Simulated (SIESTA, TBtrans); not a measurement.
# 9 atomic layers of CdS(001), S-terminated, between Ag(100) leads (relaxed at zero bias, lead layers held): electron transport, part 2 of 2

Which level of theory is enough for the transmission of 9 atomic layers of CdS(001), S-terminated, between Ag(100) leads (relaxed at zero bias, lead layers held)? The current runs along the third cell vector; the first and last atoms are layers of the leads.

SIESTA 5.4.2 and TBtrans 5.4.2; PBE, numerical atomic orbitals (DZP), PseudoDojo norm-conserving files converted to PSML; other levels are named step by step (the session's first sound run).

So far, conductance (G₀): step 5 (T(E) at 0 V, case PBE, DZP, periodic) 0.00304. Also open channels of the lead: step 5 1.84.

### Step 6. Self-consistent junction, 0 V, case basis SZP

This step: PBE, numerical atomic orbitals (SZP), PseudoDojo norm-conserving files converted to PSML; periodic run of the junction (SIESTA 5.4.2).

Changed here: basis SZP. A smaller basis is cheaper as a rule and a larger one more complete; the conductance shows what that is worth. The electrode was run again at this level first.

Contents of DEV.fdf:

```
SystemLabel DEV
NumberOfAtoms 35
NumberOfSpecies 3
%block ChemicalSpeciesLabel
  1 47 Ag
  2 16 S
  3 48 Cd
%endblock ChemicalSpeciesLabel
LatticeConstant 1.0 Ang
%block LatticeVectors
  4.150000 0.000000 0.000000
  0.000000 4.150000 0.000000
  0.000000 0.000000 39.974272
%endblock LatticeVectors
AtomicCoordinatesFormat Ang
%block AtomicCoordinatesAndAtomicSpecies
  0.000000 0.000000 1.037500 1
  2.075000 2.075000 1.037500 1
  2.075000 0.000000 3.112500 1
  0.000000 2.075000 3.112500 1
  0.000000 0.000000 5.187500 1
  2.075000 2.075000 5.187500 1
  2.075000 0.000000 7.262500 1
  0.000000 2.075000 7.262500 1
  -0.000000 -0.000000 9.281590 1
  2.075000 2.075000 9.293218 1
  2.075000 0.000000 11.262325 1
  -0.000000 2.075000 11.463409 1
  -0.000000 -0.000000 13.064378 2
  2.075000 -0.000000 14.566973 3
  2.075000 2.075000 16.018409 2
  0.000000 2.075000 17.483380 3
  0.000000 0.000000 18.949408 2
  2.075000 0.000000 20.414520 3
  2.075000 2.075000 21.880567 2
  0.000000 2.075000 23.330271 3
  0.000000 -0.000000 24.835552 2
  2.075000 0.000000 26.434378 1
  -0.000000 2.075000 26.637580 1
  -0.000000 0.000000 28.628012 1
  2.075000 2.075000 28.610908 1
  2.075000 -0.000000 30.661334 1
  -0.000000 2.075000 30.659411 1
  0.000000 0.000000 32.711772 1
  2.075000 2.075000 32.711772 1
  2.075000 0.000000 34.786772 1
  0.000000 2.075000 34.786772 1
  0.000000 0.000000 36.861772 1
  2.075000 2.075000 36.861772 1
  2.075000 0.000000 38.936772 1
  0.000000 2.075000 38.936772 1
%endblock AtomicCoordinatesAndAtomicSpecies
XC.Functional GGA
XC.Authors PBE
PAO.BasisSize SZP
PAO.EnergyShift 0.01 Ry
PAO.SplitNorm 0.15
Mesh.Cutoff 300 Ry
ElectronicTemperature 300 K
Spin non-polarized
MaxSCFIterations 200
SCF.MustConverge true
SCF.DM.Tolerance 0.0001
SCF.H.Tolerance 0.001 eV
SCF.Mixer.Method Pulay
SCF.Mixer.Weight 0.05
SCF.Mixer.History 10
WriteMullikenPop 1
%block kgrid.MonkhorstPack
  6 0 0 0.0
  0 6 0 0.0
  0 0 2 0.0
%endblock kgrid.MonkhorstPack
%block TS.Elecs
  Left
  Right
%endblock TS.Elecs
%block TS.Elec.Left
  HS ELEC.TSHS
  DM-init bulk
  chemical-potential Left
  semi-inf-direction -A3
  electrode-position 1
  bulk true
  Eta 0.0001 eV
  Out-of-core true
  tbt.Out-of-core false
%endblock TS.Elec.Left
%block TS.Elec.Right
  HS ELEC.TSHS
  DM-init bulk
  chemical-potential Right
  semi-inf-direction +A3
  electrode-position end -1
  bulk true
  Eta 0.0001 eV
  Out-of-core true
  tbt.Out-of-core false
%endblock TS.Elec.Right
%block TS.ChemPots
  Left
  Right
%endblock TS.ChemPots
%block TS.ChemPot.Left
  mu V/2
  contour.eq
    begin
      C-Left
      T-Left
    end
%endblock TS.ChemPot.Left
%block TS.Contour.C-Left
  part circle
  from -130.0 eV + V/2 to -10 kT + V/2
  points 40
  method g-legendre
%endblock TS.Contour.C-Left
%block TS.Contour.T-Left
  part tail
  from prev to inf
  points 10
  method g-fermi
%endblock TS.Contour.T-Left
%block TS.ChemPot.Right
  mu -V/2
  contour.eq
    begin
      C-Right
      T-Right
    end
%endblock TS.ChemPot.Right
%block TS.Contour.C-Right
  part circle
  from -130.0 eV - V/2 to -10 kT - V/2
  points 40
  method g-legendre
%endblock TS.Contour.C-Right
%block TS.Contour.T-Right
  part tail
  from prev to inf
  points 10
  method g-fermi
%endblock TS.Contour.T-Right
TS.Elecs.Neglect.Principal true
TS.Contours.Eq.Pole 2.5 eV
%block TS.Contours.nEq
  neq
%endblock TS.Contours.nEq
%block TS.Contour.nEq.neq
  part line
  from -|V|/2 - 5 kT to |V|/2 + 5 kT
  delta 0.02 eV
  method mid-rule
%endblock TS.Contour.nEq.neq
Diag.ParallelOverK true
SaveElectrostaticPotential true
DM.UseSaveDM true
SolutionMethod diagon
TS.HS.Save true
```

The run is started by

```console
> OMP_NUM_THREADS=1 mpirun -n 4 siesta DEV.fdf > szp.scf0.out
```

The job ended after 2 min (4 MPI ranks of Arm Neoverse V2, shared host; peak memory 1.2 GiB).

Numbers from this step:

| Item | Value |
| --- | --- |
| free energy | -130220.2169 eV |
| Fermi energy | -2.432 eV |
| orbitals | 435 |
| lead step | -0.02362 eV |

Counted from each run's Fermi level, the end layer's on-site energies lie 0.024 eV from those of the bulk electrode, a small step on average.

### Step 7. Transmission at zero bias, case basis SZP

This step: PBE, numerical atomic orbitals (SZP), PseudoDojo norm-conserving files converted to PSML; Hamiltonian of the periodic cell between leads' self-energies (TBtrans 5.4.2).

Contents of TBT.fdf:

```
TS.Voltage 0 eV
TBT.HS DEV.TSHS
%block TBT.k
  12 0 0 0.0
  0 12 0 0.0
  0 0 1 0.0
%endblock TBT.k
%block TBT.Contour.line
  from -1.02 eV to 1.02 eV
  delta 0.04 eV
  method mid-rule
%endblock TBT.Contour.line
TBT.T.Bulk true
TBT.DOS.Gf true
TBT.T.Eig 0
TBT.Elecs.Eta 0.0001 eV
%include DEV.fdf
```

The run is started by

```console
> OMP_NUM_THREADS=1 mpirun -n 4 tbtrans TBT.fdf > szp.tbt0.out
```

Elapsed: 1.8 min, on 4 MPI ranks; peak memory 0.2 GiB.

This step gave:

- transmission at the Fermi level: 0.001709
- conductance: 0.001718 G₀
- conductance per area: 7.73e11 S/m²
- thermopower: -5.306 μV/K

One spin. Transmission against energy, zero at the Fermi level:

```tsv
energy (eV)	transmission
-1.000	0.00529
-0.920	0.00383
-0.800	0.00276
-0.720	0.00239
-0.600	0.00200
-0.520	0.00183
-0.440	0.00171
-0.320	0.00161
-0.240	0.00159
-0.160	0.00159
-0.040	0.00167
0.000	0.00171
0.040	0.00176
0.160	0.00200
0.240	0.00227
0.320	0.00264
0.440	0.00349
0.520	0.00436
0.600	0.00561
0.720	0.00870
0.800	0.0121
0.920	0.0203
1.000	0.0287
```

The conductance is 0.00172 G0, 0.57 times that of the case PBE, DZP, periodic. The thermopower is negative, since T(E) rises through the Fermi level. Per area that is a resistance of 1.29 Ω µm².

### Step 8. The ladder of levels

This step: transmission of one junction over levels of basis, functional and code, with cost (SIESTA post-processed).

The levels are set side by side. They share one geometry, unless a row names other leads, so they differ by the settings that each row names.

Times from shared hosts. Ladder, by row:

```tsv
level	program	T at E_F, sum over listed spins	conductance (G0)	r.m.s. of T(E) from the first row	core-minutes, all zero-bias steps
PBE, DZP, periodic	TBtrans	0.003017	0.00304	0	43.86
basis SZP	TBtrans	0.001709	0.001718	0.01169	15.86
```

1e-10 stands for smaller values and for energies where a level's lead has no channel. Table of transmission by energy, zero at the Fermi level:

```tsv
energy (eV)	PBE, DZP, periodic	basis SZP
-1.000	0.00660	0.00529
-0.920	0.00550	0.00383
-0.800	0.00382	0.00276
-0.720	0.00331	0.00239
-0.600	0.00282	0.00200
-0.520	0.00262	0.00183
-0.440	0.00250	0.00171
-0.320	0.00244	0.00161
-0.240	0.00247	0.00159
-0.160	0.00257	0.00159
-0.040	0.00287	0.00167
0.000	0.00302	0.00171
0.040	0.00319	0.00176
0.160	0.00397	0.00200
0.240	0.00483	0.00227
0.320	0.00604	0.00264
0.440	0.00898	0.00349
0.520	0.0121	0.00436
0.600	0.0166	0.00561
0.720	0.0269	0.00870
0.800	0.0365	0.0121
0.920	0.0517	0.0203
1.000	0.0615	0.0287
```

### Step 9. Summary of results

```
conductance, PBE, DZP, periodic                                                      : 0.00304 G₀
conductance, basis SZP                                                               : 0.00172 G₀
largest force component left on a free atom in the relaxation shown, at its settings : 0.0604 eV/Å
```

In words: The conductance is 0.00304 G0 by PBE, DZP, periodic and spans 0.00172 (basis SZP) to 0.00304 G0 (PBE, DZP, periodic) over the 2 levels of the ladder counted here; side tests aren't counted. So the choice matters moderately. In the case PBE, DZP, periodic the junction passes 0.17 % of what the lead's channels allow, which is tunnelling. Among rungs that give a conductance the cost spans 16 to 44 core-minutes on shared hosts, where costs within about 30 % count as alike and the number of cycles enters too; no other level comes within 10 % of the conductance by PBE, DZP, periodic. The transverse mesh and the energy step were not refined, so the conductance is not shown to be converged. The barrier is strained to the lead's lattice, with one termination and registry; semilocal functionals give it too small a gap. Of the session's 8 records, 1 is not shown: repeated electrode runs and relaxations, cycles of the same form as earlier ones, some side tests of settings, or summaries that rest on unsound runs.

[Logs are printed without paths, hosts, clocks, repeated set-up lines and the standing remarks that a program may print on its own settings, such as how far it seeks lower states.]

[Hosts, paths, dates, database ids (printed as entryN), source tags and the programs' standing remarks are cut or masked in the printed files.]
